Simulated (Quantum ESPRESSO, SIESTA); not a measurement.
## rocksalt HfN: pressure against volume, fitted and tested on a withheld row

System: rocksalt HfN, 1 Hf and 1 N in the cell, space group Fm-3m.

Method: Kohn-Sham DFT, PBEsol, GBRV 1.5 ultrasoft pseudopotentials, plane waves (Quantum ESPRESSO 7.5). Settings shared by all rows: setting pp gbrv-pbesol-1.5, setting xc PBEsol, setting ecut 50, setting ecutrho 300, setting stress on, setting alpha 0.3, setting mix plain, setting width 0.1, setting sym 1, setting ε 1.00e-8, setting k (12, 12, 12), 12×12×12 k-mesh.

Each row is one run; the cell is scaled evenly and the fractional positions agree within 0.0002.

The table, with one value held back (times on 2 MPI ranks of Intel Xeon Platinum 8488C (Sapphire Rapids), shared host):

```tsv
volume (Å³/atom)	pressure (GPa)	time
10.761	17.95	8.3 s
10.995	10.45	8.4 s
11.229	3.72	8.6 s
11.463	-2.31	9.1 s
11.697	-7.72	9.2 s
11.931	-12.56	9.2 s
12.165	?	9.2 s
12.399	-20.79	9.3 s
12.633	-24.26	9.2 s
```

**Question.** Fit the rows given and predict the pressure at volume = 12.165 Å³/atom.

**Law.** The bulk modulus is B = −dP/d ln V, and it changes with volume, so the pressure is fitted as a parabola in u = ln(V/11.697). In symbols, P = c0 + c1 u + c2 u², with pressure in GPa.

**Fit.** Least squares on 8 rows gives c0 = -7.7407, c1 = -258.62 and c2 = 582.307.

```tsv
volume (Å³/atom)	u	computed	fit	computed − fit
10.761	-0.083404	17.95	17.880	0.070
10.995	-0.061892	10.45	10.496	-0.046
11.229	-0.040833	3.72	3.790	-0.070
11.463	-0.020208	-2.31	-2.277	-0.033
11.697	0	-7.72	-7.741	0.021
11.931	0.019808	-12.56	-12.635	0.075
12.399	0.058283	-20.79	-20.836	0.046
12.633	0.07698	-24.26	-24.199	-0.061
```

At V = 11.697, where u = 0, the slope gives B = −dP/d ln V = 259 GPa. The fit crosses zero pressure at u = -0.0281, V = 11.37 Å³/atom.

**Prediction.** At volume = 12.165 Å³/atom, u = 0.039231, so the law predicts -16.990 GPa. The computed value is -16.90 GPa, 0.090 above the prediction (0.5 % of it). The row lies between fitted rows, so this is an interpolation. The miss is 1.6 times the rms residual of the fit, 0.056.

[Logs are printed without paths, hosts, clocks, repeated set-up lines and the standing remarks that a program may print on its own settings, such as how far it seeks lower states.]

[Hosts, paths, dates, database ids (printed as entryN), source tags and the programs' standing remarks are cut or masked in the printed files.]
